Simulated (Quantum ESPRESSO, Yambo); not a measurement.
An input for Quantum ESPRESSO 7.5 (Zr2CO2 (MXene monolayer)):

```
&control
  calculation = 'nscf'
  prefix = 'x'
  outdir = 'o'
  pseudo_dir = 'pseudo'
/
&system
  ibrav = 0
  nat = 5
  ntyp = 3
  ecutwfc = 74.0
  nbnd = 40
  force_symmorphic = .true.
/
&electrons
  conv_thr = 1e-9
  electron_maxstep = 80
  diago_full_acc = .true.
  diago_thr_init = 5e-6
/
ATOMIC_SPECIES
  C 12.011 C.upf
  Zr 91.224 Zr.upf
  O 15.999 O.upf
CELL_PARAMETERS angstrom
  3.3074900907 -0.0000000002 0.0000000000
  -1.6537450452 2.8643704414 0.0000000000
  0.0000000000 0.0000000000 18.0000000000
ATOMIC_POSITIONS crystal
  C 0.0000000000 0.0000000000 0.5000000000
  Zr 0.3333333333 0.6666666667 0.5776947506
  Zr 0.6666666667 0.3333333333 0.4223052494
  O 0.6666666667 0.3333333333 0.6286458937
  O 0.3333333333 0.6666666667 0.3713541063
K_POINTS automatic
  21 21 1 0 0 0
```

```sh
OMP_NUM_THREADS=1 mpirun -n 4 pw.x -nk 4 -in pw.in > pw.out
```

How long will it take on 4 MPI ranks of Arm Neoverse V2, shared host, and how much memory?

It took 30 s; on shared hardware allow 15 s to 60 s. Peak host memory was 0.49 GiB.

[Paths, hosts, dates, memory and timing lines, banners, echoed tables and standing remarks are left out of the program output.]

[Logs are printed without paths, hosts, clocks, repeated set-up lines and the standing remarks that a program may print on its own settings, such as how far it seeks lower states.]

[Runs of the session that timed out or met a known fault of the program may be left out.]

[Hosts, paths, dates, database ids (printed as entryN), source tags and the programs' standing remarks are cut or masked in the printed files.]
